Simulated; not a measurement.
# Photoemission of Si(111) with Br on 25 % of the top atoms and H on the rest

Wanted: the XPS lines and the band structure of Si(111) with Br on 25 % of the top atoms and H on the rest.

Main program and level: unnamed code; DFT, PBE, plane-wave PAW, default files, scalar-relativistic.

### 1. The starting structure

The cell holds 32 atoms: 1 Br, 7 H and 24 Si. Its edges and angles: a = 7.679 Å, b = 7.679 Å, c = 24.774 Å, α = 90.0°, β = 90.0°, γ = 60.0°. It derives from Si. How the cell was made: terminated face; group: Br; share of top atoms: 0.25; rest: H; oxygen in back bonds: 0; lower face: H. Regions: ad, 4 atoms (1 Br and 3 H); L1, 4 atoms (4 Si); L2, 4 atoms (4 Si); L3, 4 atoms (4 Si); mid, 4 atoms (4 Si); rest, 12 atoms (8 Si and 4 H). Vacuum lies along c.

### 2. Layer-resolved bands, DOS and potential

The main run: bands along the zone's path, each state's share in the top and middle regions, the DOS and the planar potential. The cell holds 4 small cells, so the bands are unfolded.

File input.yaml:

```yaml
crystal:
  lattice:
    - [7.6791796437, 0.0, 0.0]
    - [3.8395898218, 6.6503646517, 0.0]
    - [0.0, 0.0, 24.7737769138]
  atoms:
    - { symbol: Br, position: [0.0, 0.0, 0.7175499991] }
    - { symbol: H, position: [0.5004603037, -0.0009206074, 0.6884249909] }
    - { symbol: H, position: [-0.0009206074, 0.5004603037, 0.6884249909] }
    - { symbol: H, position: [0.5004603037, 0.5004603037, 0.6884249909] }
    - { symbol: Si, position: [0.0, 0.0, 0.625820203] }
    - { symbol: Si, position: [0.4997080493, 0.0005839014, 0.6278241037] }
    - { symbol: Si, position: [0.0005839014, 0.4997080493, 0.6278241037] }
    - { symbol: Si, position: [0.4997080493, 0.4997080493, 0.6278241037] }
    - { symbol: Si, position: [0.8323539649, 0.3352920703, 0.5960761252] }
    - { symbol: Si, position: [0.3333333333, 0.3333333333, 0.5963128426] }
    - { symbol: Si, position: [0.8323539649, 0.8323539649, 0.5960761252] }
    - { symbol: Si, position: [0.3352920703, 0.8323539649, 0.5960761252] }
    - { symbol: Si, position: [0.8333933042, 0.3332133917, 0.5006155184] }
    - { symbol: Si, position: [0.3333333333, 0.3333333333, 0.5009257296] }
    - { symbol: Si, position: [0.8333933042, 0.8333933042, 0.5006155184] }
    - { symbol: Si, position: [0.3332133917, 0.8333933042, 0.5006155184] }
    - { symbol: Si, position: [0.1667771122, 0.1667771122, 0.4684450934] }
    - { symbol: Si, position: [0.6664457755, 0.1667771122, 0.4684450934] }
    - { symbol: Si, position: [0.1667771122, 0.6664457755, 0.4684450934] }
    - { symbol: Si, position: [0.6666666667, 0.6666666667, 0.4683623488] }
    - { symbol: Si, position: [0.1666666667, 0.1666666667, 0.373126513] }
    - { symbol: Si, position: [0.6666666667, 0.1666666667, 0.373126513] }
    - { symbol: Si, position: [0.1666666667, 0.6666666667, 0.373126513] }
    - { symbol: Si, position: [0.6666666667, 0.6666666667, 0.373126513] }
    - { symbol: Si, position: [0.0, 0.0, 0.341490118] }
    - { symbol: Si, position: [0.5, 0.0, 0.341490118] }
    - { symbol: Si, position: [0.0, 0.5, 0.341490118] }
    - { symbol: Si, position: [0.5, 0.5, 0.341490118] }
    - { symbol: H, position: [0.0, 0.0, 0.282556835] }
    - { symbol: H, position: [0.5, 0.0, 0.282556835] }
    - { symbol: H, position: [0.0, 0.5, 0.282556835] }
    - { symbol: H, position: [0.5, 0.5, 0.282556835] }
kpoints:
  mp_grid: { grid: [3, 3, 1] }
scf:
  occupations: { method: fermi_dirac, width: 0.02 }
  n_extra_bands: 36
hamiltonian:
  xc: pbe
  pseudopotentials: { kind: paw }
output:
  forces: true
  write_potential: true
  volumetric_format: []
  efg: { contact_densities: true }
  dos:
    projected:
      site_lists:
        adsorbate: [0, 1, 2, 3]
        layer_1: [4, 5, 6, 7]
        layer_2: [8, 9, 10, 11]
        layer_3: [12, 13, 14, 15]
        middle: [16, 17, 18, 19]
        other_layers: [20, 21, 22, 23, 24, 25, 26, 27, 28, 29, 30, 31]
    de: 0.05
    e_range: [-30, 12]
    method: { smearing: { sigma: 0.12, scheme: gaussian } }
  eigenstates:
    kpoints:
      - [0.33333333, -0.33333333, 0.0]
      - [0.25, -0.375, 0.0]
      - [0.16666667, -0.41666667, 0.0]
      - [0.08333333, -0.45833333, 0.0]
      - [0.0, 0.5, 0.0]
      - [-0.08333333, 0.45833333, 0.0]
      # [... 29 more points ...]
      - [0.25, 0.5, 0.0]
      - [0.29166667, -0.41666667, 0.0]
    e_range: [-8.0, 6.0]
    unfold:
      supercell_matrix: [[2, 0, 0], [0, 2, 0], [0, 0, 1]]
      layers:
        axis: 3
        edges: [0.121096, 0.389657, 0.394569, 0.605538, 0.612066, 0.879008]
efield:
  axis: 3
  dipole_correction: true
```

Launch:

```bash
dft run input.yaml --threads 4 --pin off --max-ram 8192MiB --backend cpu --events-out ev --progress --plain --runs-dir out
```

Numbers of over 12 decimals in the logs are rounded to 6 here.

What it wrote:

```text
scf.n_extra_bands = 36 over 55 filled bands (N_el = 110.0): the run solves 91 bands
Engine: dft, x86_64-unknown-linux-gnu
Pseudopotentials: kind: paw
Pseudopotential: Br, paw, valence charge 7, recommended cutoff 420 eV (normal), Br.paw
Pseudopotential: H, paw, valence charge 1, recommended cutoff 420 eV (normal), H.paw
Pseudopotential: Si, paw, valence charge 4, recommended cutoff 420 eV (normal), Si.paw
Functional definition: PBE
  parameter kappa = 0.804
  parameter beta = 0.066725
  exchange = pbe_x(kappa = kappa, mu = beta*pi^2/3)
  correlation = pbe_c(beta = beta)
Crystal: 32 atoms, lattice volume = 1265.181 Å³
Basis set: ecut = 420 eV, 24701 PW (Γ), exchange–correlation on 108×108×360 points (8 copies of the dense FFT grid, shifted against one another)
Bands: 91, of which v1, the nominal top of the filled ones, is band 55 counted from 1 (54 counted from 0)
Symmetry: 6 space group operations
Space group: P3m1 (ITA 156), of the structure as read, at distance tolerance 1.1e-4 Å
k-points: 3 of 9 (time reversal used)
Non-local potential: Br, projectors of the file, l = 0: 2, l = 1: 2, l = 2: 2
Non-local potential: H, projectors of the file, l = 0: 2, l = 1: 1
Non-local potential: Si, projectors of the file, l = 0: 2, l = 1: 2, l = 2: 2
PAW form: soft (Blöchl's): semilocal exchange-correlation on the pseudo side does not see the compensation charge
PAW one-centre angular grid: Br, 110 points (default); XC on 64 Gauss nodes
PAW one-centre angular grid: H, 110 points (default); XC on 64 Gauss nodes
PAW one-centre angular grid: Si, 110 points (default); XC on 64 Gauss nodes
Initial density: superposition of atomic densities (neutral atoms: chi_scale 0, normalization atom), corrected by the library's trained network
Initial wavefunctions: pseudopotential atomic-orbital guess
Functional: x = pbe(κ = 0.804, μ = 0.219515), c = pbe(β = 0.066725)
SCF iter   1: F=—  HF=-18153.953859 eV  |F-HF|=—  |Δ(HF+E_count)|=         —  Δρ=1.93e-3  dr2=5.24e-1  ethr=1.77e-3  p=-0.142 e·Å  D=-2.04e-2 V/Å  ΔV_dip=0.50 eV  dr2_dipole=1.13e-3  V_vac-E_F(+/−)=4.23/3.73 eV  ⟨swp⟩=8.7  Hψ=1644  notcnv=0  defer=28
efield: sawtooth ramp at fractional position 0.9501 (placed from the atoms, in the widest stretch of the axis that holds none; the zero of the levels goes with the place), width 0.1000; the density the first Hamiltonian is built on has a dipole p = -0.142 e·Å; the dipole correction subtracts the counter field D = -2.04e-2 V/Å, which shifts the + side's vacuum level by +0.50 eV against the − side's; the planar-averaged density in the ramp window peaks in size at 5.4e-6 e/Å³
preconditioner: auto → Resta (q_TF=auto, 1.816 Å⁻¹)  ε∞=2.6  [insulator: Δε(μ)=1.127 eV  Ē_g=8.565 eV  σ=0.020 eV  W_gap=1.00  n_scr=134 (ndim 8)  ℏωp=10.9 eV  f_vac=0.502  D(μ)=0.00/eV (n_scr^D=0)  ε∞_Penn≈2.6  vacuum switching on, ρ_ref=5.3e-3 e/Å³]
SCF iter   2: F=—  HF=-18153.884030 eV  |F-HF|=—  |Δ(HF+E_count)|=   6.98e-2  Δρ=9.59e-4  dr2=5.81e-2  ethr=4.76e-4  p=-0.127 e·Å  D=-1.81e-2 V/Å  ΔV_dip=0.45 eV  dr2_dipole=5.22e-4  V_vac-E_F(+/−)=4.63/4.18 eV  ⟨swp⟩=3.3  Hψ=366  notcnv=0  defer=84
SCF iter   3: F=—  HF=-18153.877094 eV  |F-HF|=—  |Δ(HF+E_count)|=   6.94e-3  Δρ=3.60e-4  dr2=2.22e-3  ethr=5.28e-5  p=-0.138 e·Å  D=-1.97e-2 V/Å  ΔV_dip=0.49 eV  dr2_dipole=8.42e-5  V_vac-E_F(+/−)=4.57/4.08 eV  ⟨swp⟩=3.0  Hψ=310  notcnv=0  defer=84
SCF iter   4: F=—  HF=-18153.878853 eV  |F-HF|=—  |Δ(HF+E_count)|=   1.76e-3  Δρ=1.36e-4  dr2=2.37e-3  ethr=2.02e-6  p=-0.121 e·Å  D=-1.74e-2 V/Å  ΔV_dip=0.43 eV  dr2_dipole=1.13e-3  V_vac-E_F(+/−)=4.56/4.13 eV  ⟨swp⟩=2.0  Hψ=378  notcnv=0  defer=84
SCF iter   5: F=—  HF=-18153.878661 eV  |F-HF|=—  |Δ(HF+E_count)|=   1.92e-4  Δρ=4.79e-5  dr2=1.23e-4  ethr=2.02e-6  p=-0.137 e·Å  D=-1.95e-2 V/Å  ΔV_dip=0.48 eV  dr2_dipole=3.81e-5  V_vac-E_F(+/−)=4.60/4.12 eV  ⟨swp⟩=2.0  Hψ=239  notcnv=0  defer=84
SCF iter   6: F=—  HF=-18153.878653 eV  |F-HF|=—  |Δ(HF+E_count)|=   8.80e-6  Δρ=2.06e-5  dr2=7.27e-6  ethr=1.12e-7  p=-0.134 e·Å  D=-1.92e-2 V/Å  ΔV_dip=0.48 eV  dr2_dipole=8.07e-12  V_vac-E_F(+/−)=4.60/4.12 eV  ⟨swp⟩=2.0  Hψ=284  notcnv=0  defer=84
SCF iter   7: F=—  HF=-18153.878539 eV  |F-HF|=—  |Δ(HF+E_count)|=   1.14e-4  Δρ=6.14e-6  dr2=1.37e-6  ethr=6.60e-9  p=-0.134 e·Å  D=-1.92e-2 V/Å  ΔV_dip=0.48 eV  dr2_dipole=9.61e-9  V_vac-E_F(+/−)=4.60/4.12 eV  ⟨swp⟩=2.0  Hψ=435  notcnv=0  defer=84
SCF iter   8: F=-18153.878539 eV  HF=-18153.878539 eV  |F-HF|=1.45e-8  |Δ(HF+E_count)|=   7.28e-8  Δρ=1.90e-6  dr2=8.60e-8  ethr=9.09e-11  p=-0.134 e·Å  D=-1.92e-2 V/Å  ΔV_dip=0.48 eV  dr2_dipole=2.34e-9  V_vac-E_F(+/−)=4.60/4.13 eV  ⟨swp⟩=21.0  Hψ=3002  notcnv=0
SCF 1 converged in 8 iterations: F = -18153.878539 eV  dr2 = 8.60e-8
  greatest PAW one-centre occupation: 0.917 electrons in one spin orbital (limit 2), on the Br atom at site 0 (counted from 0), in its partial waves of l = 0
NSCF: frozen V_eff on 37 k-points
efield: sawtooth ramp at fractional position 0.9501 (kept from the solve that this one continues, or follows in the run), width 0.1000; the density the first Hamiltonian is built on has a dipole p = -0.134 e·Å; the dipole correction subtracts the counter field D = -1.92e-2 V/Å, which shifts the + side's vacuum level by +0.48 eV against the − side's; the planar-averaged density in the ramp window peaks in size at 7.7e-7 e/Å³
WARN: The output density's exchange-correlation potential varies sharply where the density is thin. Do not read a vacuum level from v_tot or v_xc, or from such a field of the output density. On a cell that repeats whose density bears no net charge and no dipole along the vacuum's axis use v_es (v_loc + v_h of the components); under efield.dipole_correction with no amplitude use v_es + v_field, which holds any externa [...]
SCF converged after 8 iterations
Free energy (F): -18153.878539 eV
Harris-Foulkes:  -18153.878539 eV  (|F-HF|=1.45e-8)
Internal energy: -18153.878539 eV  (E = F + TS)
E sigma→0 (E₀):  -18153.878539 eV
Fermi energy:    0.126253 eV
Dipole field:    D = -0.019203 V/Å  (p = -0.134264 e·Å, saw-weighted, corrected)
Work function:   Φ+ = 4.6005 eV   Φ− = 4.1248 eV
Levels:          The Fermi level and band energies are counted from a zero that moves with the ramp; work functions are not
--- Per-component energies (eV) ---
  E_band       = -598.882296
  E_kinetic    = 1195.564197
  E_local      = -29233.668388  (includes V_loc(G=0)·N_el)
  E_nonlocal   = 705.233821
  E_hartree    = 14056.627848
  E_xc         = -1648.942334
  E_vxc        = -1302.222153  (∫ρ·V_xc dr)
  E_paw        = -14558.546042  (= ΣΔE_a)
  E_vpaw       = -76.899066  (= ΣTr[D̂ρ^β])
  E_aug_tail   = -0.008586  (compensation charges beyond the density's cutoff)
  E_efield     = 0.001289  (sawtooth field / dipole correction)
  E_vefield    = -0.127032  (∫n·V_field dr)
  E_ewald      = 11329.859655
  E_smearing   = -0.000000  (= −TS)
  E_closure    = -0.000000  (closes the sum)
  Σ components = -18153.878539   (vs F -18153.878539, Δ=0.00e0)
--- Forces (eV/Å), atoms counted from 1 ---
  atom   1  Br     0.00000000     0.00000000    -0.00156141
  atom   2  H     -0.00000000     0.00007090    -0.00142547
  atom   3  H      0.00006140    -0.00003545    -0.00142547
  atom   4  H     -0.00006140    -0.00003545    -0.00142547
  atom   5  Si    -0.00000000    -0.00000000    -0.00223749
  atom   6  Si    -0.00000000     0.00038330     0.00004972
  atom   7  Si     0.00033195    -0.00019165     0.00004972
  atom   8  Si    -0.00033195    -0.00019165     0.00004972
  atom   9  Si    -0.00000000     0.00186456     0.00239964
  atom  10  Si     0.00000000     0.00000000     0.00023188
  atom  11  Si    -0.00161476    -0.00093228     0.00239964
  atom  12  Si     0.00161476    -0.00093228     0.00239964
  atom  13  Si    -0.00000000     0.00070523     0.00068982
  atom  14  Si    -0.00000000    -0.00000000     0.00085572
  atom  15  Si    -0.00061075    -0.00035261     0.00068982
  atom  16  Si     0.00061075    -0.00035261     0.00068982
  atom  17  Si     0.00122836     0.00070920    -0.00071821
  atom  18  Si    -0.00122836     0.00070920    -0.00071821
  atom  19  Si     0.00000000    -0.00141839    -0.00071821
  atom  20  Si     0.00000000     0.00000000    -0.00010018
  atom  21  Si     0.00256976     0.00148365    -0.06932021
  atom  22  Si    -0.00256976     0.00148365    -0.06932021
  atom  23  Si     0.00000000    -0.00296730    -0.06932021
  atom  24  Si    -0.00000000    -0.00000000    -0.08843095
  atom  25  Si     0.00000000     0.00000000     0.85531483
  atom  26  Si     0.00000000    -0.00107439     0.84916500
  atom  27  Si    -0.00093045     0.00053720     0.84916500
  atom  28  Si     0.00093045     0.00053720     0.84916500
  atom  29  H     -0.00000000     0.00000000    -0.77613384
  atom  30  H     -0.00000000     0.00003025    -0.77672648
  atom  31  H      0.00002620    -0.00001512    -0.77672648
  atom  32  H     -0.00002620    -0.00001512    -0.77672648
  max |Σ_I F_I| component: 2.80e-4 eV/Å
--- PAW observables at the nuclei: V_zz in 10²¹ V/m², potentials from the cell's mean, atoms counted from 1 ---
  atom   1  Br V_zz =   +46.634572   η = 0.0000   by run symmetry: allowed
            electrostatic potential = -4899.892470 V   contact ρ = 293244.429544 e/Å³
  atom   2  H  V_zz =    +1.316072   η = 0.0093   by run symmetry: allowed
            electrostatic potential = -34.634529 V   contact ρ = 2.892820 e/Å³
  atom   3  H  V_zz =    +1.316072   η = 0.0093   by run symmetry: allowed
            electrostatic potential = -34.634529 V   contact ρ = 2.892820 e/Å³
  atom   4  H  V_zz =    +1.316072   η = 0.0093   by run symmetry: allowed
            electrostatic potential = -34.634529 V   contact ρ = 2.892820 e/Å³
  atom   5  Si V_zz =    +5.915871   η = 0.0000   by run symmetry: allowed
            electrostatic potential = -1350.554600 V   contact ρ = 12811.296662 e/Å³
  atom   6  Si V_zz =    -1.550839   η = 0.1054   by run symmetry: allowed
            electrostatic potential = -1351.397854 V   contact ρ = 12809.591545 e/Å³
  atom   7  Si V_zz =    -1.550839   η = 0.1054   by run symmetry: allowed
            electrostatic potential = -1351.397854 V   contact ρ = 12809.591545 e/Å³
  atom   8  Si V_zz =    -1.550839   η = 0.1054   by run symmetry: allowed
            electrostatic potential = -1351.397854 V   contact ρ = 12809.591545 e/Å³
  atom   9  Si V_zz =    +0.549523   η = 0.3407   by run symmetry: allowed
            electrostatic potential = -1351.387335 V   contact ρ = 12810.375696 e/Å³
  atom  10  Si V_zz =    +0.356818   η = 0.0000   by run symmetry: allowed
            electrostatic potential = -1351.391148 V   contact ρ = 12810.135488 e/Å³
  atom  11  Si V_zz =    +0.549523   η = 0.3407   by run symmetry: allowed
            electrostatic potential = -1351.387335 V   contact ρ = 12810.375696 e/Å³
  atom  12  Si V_zz =    +0.549523   η = 0.3407   by run symmetry: allowed
            electrostatic potential = -1351.387335 V   contact ρ = 12810.375696 e/Å³
  atom  13  Si V_zz =    +0.245534   η = 0.1343   by run symmetry: allowed
            electrostatic potential = -1351.234478 V   contact ρ = 12810.535242 e/Å³
  atom  14  Si V_zz =    +0.076094   η = 0.0000   by run symmetry: allowed
            electrostatic potential = -1351.238727 V   contact ρ = 12810.487556 e/Å³
  atom  15  Si V_zz =    +0.245534   η = 0.1343   by run symmetry: allowed
            electrostatic potential = -1351.234478 V   contact ρ = 12810.535242 e/Å³
  atom  16  Si V_zz =    +0.245534   η = 0.1343   by run symmetry: allowed
            electrostatic potential = -1351.234478 V   contact ρ = 12810.535242 e/Å³
  atom  17  Si V_zz =    +0.138100   η = 0.1164   by run symmetry: allowed
            electrostatic potential = -1351.239743 V   contact ρ = 12810.472097 e/Å³
  atom  18  Si V_zz =    +0.138100   η = 0.1164   by run symmetry: allowed
            electrostatic potential = -1351.239743 V   contact ρ = 12810.472097 e/Å³
  atom  19  Si V_zz =    +0.138100   η = 0.1164   by run symmetry: allowed
            electrostatic potential = -1351.239743 V   contact ρ = 12810.472097 e/Å³
  atom  20  Si V_zz =    +0.124852   η = 0.0000   by run symmetry: allowed
            electrostatic potential = -1351.231501 V   contact ρ = 12810.513770 e/Å³
  atom  21  Si V_zz =    +0.235347   η = 0.0065   by run symmetry: allowed
            electrostatic potential = -1351.373497 V   contact ρ = 12810.142474 e/Å³
  atom  22  Si V_zz =    +0.235347   η = 0.0065   by run symmetry: allowed
            electrostatic potential = -1351.373497 V   contact ρ = 12810.142474 e/Å³
  atom  23  Si V_zz =    +0.235347   η = 0.0065   by run symmetry: allowed
            electrostatic potential = -1351.373497 V   contact ρ = 12810.142475 e/Å³
  atom  24  Si V_zz =    +0.208190   η = 0.0000   by run symmetry: allowed
            electrostatic potential = -1351.378005 V   contact ρ = 12810.144415 e/Å³
  atom  25  Si V_zz =    -1.841017   η = 0.0000   by run symmetry: allowed
            electrostatic potential = -1351.445203 V   contact ρ = 12809.564118 e/Å³
  atom  26  Si V_zz =    -1.840379   η = 0.0053   by run symmetry: allowed
            electrostatic potential = -1351.448305 V   contact ρ = 12809.566025 e/Å³
  atom  27  Si V_zz =    -1.840379   η = 0.0053   by run symmetry: allowed
            electrostatic potential = -1351.448305 V   contact ρ = 12809.566025 e/Å³
  atom  28  Si V_zz =    -1.840379   η = 0.0053   by run symmetry: allowed
            electrostatic potential = -1351.448305 V   contact ρ = 12809.566025 e/Å³
  atom  29  H  V_zz =    +1.586940   η = 0.0000   by run symmetry: allowed
            electrostatic potential = -34.627500 V   contact ρ = 3.004251 e/Å³
  atom  30  H  V_zz =    +1.587179   η = 0.0001   by run symmetry: allowed
            electrostatic potential = -34.631200 V   contact ρ = 3.004378 e/Å³
  atom  31  H  V_zz =    +1.587179   η = 0.0001   by run symmetry: allowed
            electrostatic potential = -34.631200 V   contact ρ = 3.004378 e/Å³
  atom  32  H  V_zz =    +1.587179   η = 0.0001   by run symmetry: allowed
            electrostatic potential = -34.631200 V   contact ρ = 3.004378 e/Å³
--- Band table (eV) ---
  k-point 0: bands = [... 51 lower, -0.8685, -0.8685, -0.4292, -0.4292, 0.6785, 0.6995, 0.6995, 1.1055, ... 32 higher]
  k-point 1: bands = [... 51 lower, -1.6731, -1.4537, -1.3566, -0.8249, 0.8323, 1.4036, 1.4980, 1.6330, ... 32 higher]
  k-point 2: bands = [... 51 lower, -2.0347, -1.6707, -1.5784, -1.5689, 1.7154, 2.1120, 2.1407, 2.1591, ... 32 higher]
```

Elapsed: 2.8 min, on 4 threads of Intel Xeon at 2.80GHz (Skylake/Cascade Lake), shared host; peak memory 4.7 GiB; 11 min of CPU time.

Numbers from this step:

| Property | Result |
| --- | --- |
| free energy | -18153.8785 eV |
| Fermi energy | 0.1263 eV |
| symmetry operations | 6 |
| gap on the k-mesh | 1.108 eV |
| zero of energy | valence-band maximum |
| share of occupied states in no projected shell | 0.0115 of the occupied states in the window |
| ionisation potential, upper face | 5.156 eV |
| upper vacuum level less the lowest empty level (Kohn–Sham affinity) | 4.048 eV |
| ionisation potential, lower face | 4.681 eV |

A(k,E), total over k along the path and E. Zero: valence-band maximum.

Ten even steps from '0' (0.10 eV⁻¹) to '9' (6.24 eV⁻¹), each cell a mean:
```
333445555632223574332111111333
222367764365446764333333223422
001223556678998533322222343200
122112235666565432221111135321
433333333344445432233211232234
111100000012321122223444432111
000000000000100001122223210000
000000000000000000000111000000
000000000001221000000000000000
000000000135654221000000000000
000000123456566432221100000000
000112244554235554433322211000
222212443320001333333444333222
333345433200000132223333333333
333443232111011123222222344333
444433322111111122322222233444
444322210000000001222222223344
110001100000000000110000000011
000011111111111111111000000000
001111100000000000111100000000
222211111111111111111222223222
111111000000000000001111111111
```
Columns: k along the path (Å⁻¹) from 0 to 2.58; rows upwards: E (eV) from -7.14 to 4.90.

A(k,E), top over k along the path and E. Zero: valence-band maximum.

Values in eV⁻¹, 12 rows by 16 columns, each cell a mean:
```
0.52 0.51 0.69 0.73 0.66 0.80 0.64 0.70 0.91 0.55 0.45 0.37 0.32 0.27 0.54 0.54
0.16 0.25 0.33 0.50 0.67 0.77 0.94 0.88 0.54 0.38 0.28 0.30 0.34 0.44 0.38 0.16
0.37 0.31 0.29 0.30 0.34 0.45 0.47 0.47 0.42 0.37 0.38 0.32 0.28 0.39 0.29 0.37
0.06 0.06 0.06 0.05 0.06 0.09 0.17 0.13 0.10 0.17 0.24 0.32 0.37 0.20 0.09 0.06
0.02 0.03 0.03 0.03 0.05 0.10 0.24 0.18 0.08 0.05 0.05 0.06 0.06 0.04 0.03 0.02
0.05 0.06 0.07 0.12 0.28 0.52 0.62 0.61 0.41 0.25 0.17 0.12 0.10 0.07 0.06 0.05
0.29 0.30 0.34 0.49 0.56 0.50 0.31 0.38 0.53 0.50 0.50 0.49 0.48 0.41 0.32 0.29
0.54 0.55 0.65 0.58 0.53 0.33 0.26 0.28 0.43 0.50 0.49 0.51 0.51 0.58 0.55 0.54
0.68 0.72 0.58 0.49 0.36 0.31 0.32 0.31 0.32 0.45 0.46 0.48 0.54 0.58 0.70 0.67
0.26 0.19 0.20 0.20 0.15 0.14 0.13 0.14 0.14 0.17 0.24 0.20 0.18 0.17 0.19 0.26
0.09 0.16 0.26 0.27 0.25 0.23 0.23 0.23 0.24 0.26 0.27 0.19 0.08 0.08 0.08 0.09
0.23 0.23 0.20 0.16 0.15 0.15 0.15 0.15 0.15 0.15 0.18 0.27 0.28 0.26 0.25 0.23
```
Columns: k along the path (Å⁻¹) from 0 to 2.58; rows upwards: E (eV) from -7.14 to 4.90.

(Continued in part 2 of 3.)

[Logs are printed without paths, hosts, clocks, repeated set-up lines and the standing remarks that a program may print on its own settings, such as how far it seeks lower states.]

[Hosts, paths, dates, database ids (printed as entryN), source tags and the programs' standing remarks are cut or masked in the printed files.]

[Maps of the electrostatic potential energy from the program leave out the sawtooth potential of an applied field or a dipole correction, so their vacuum need not be flat; work functions include it.]
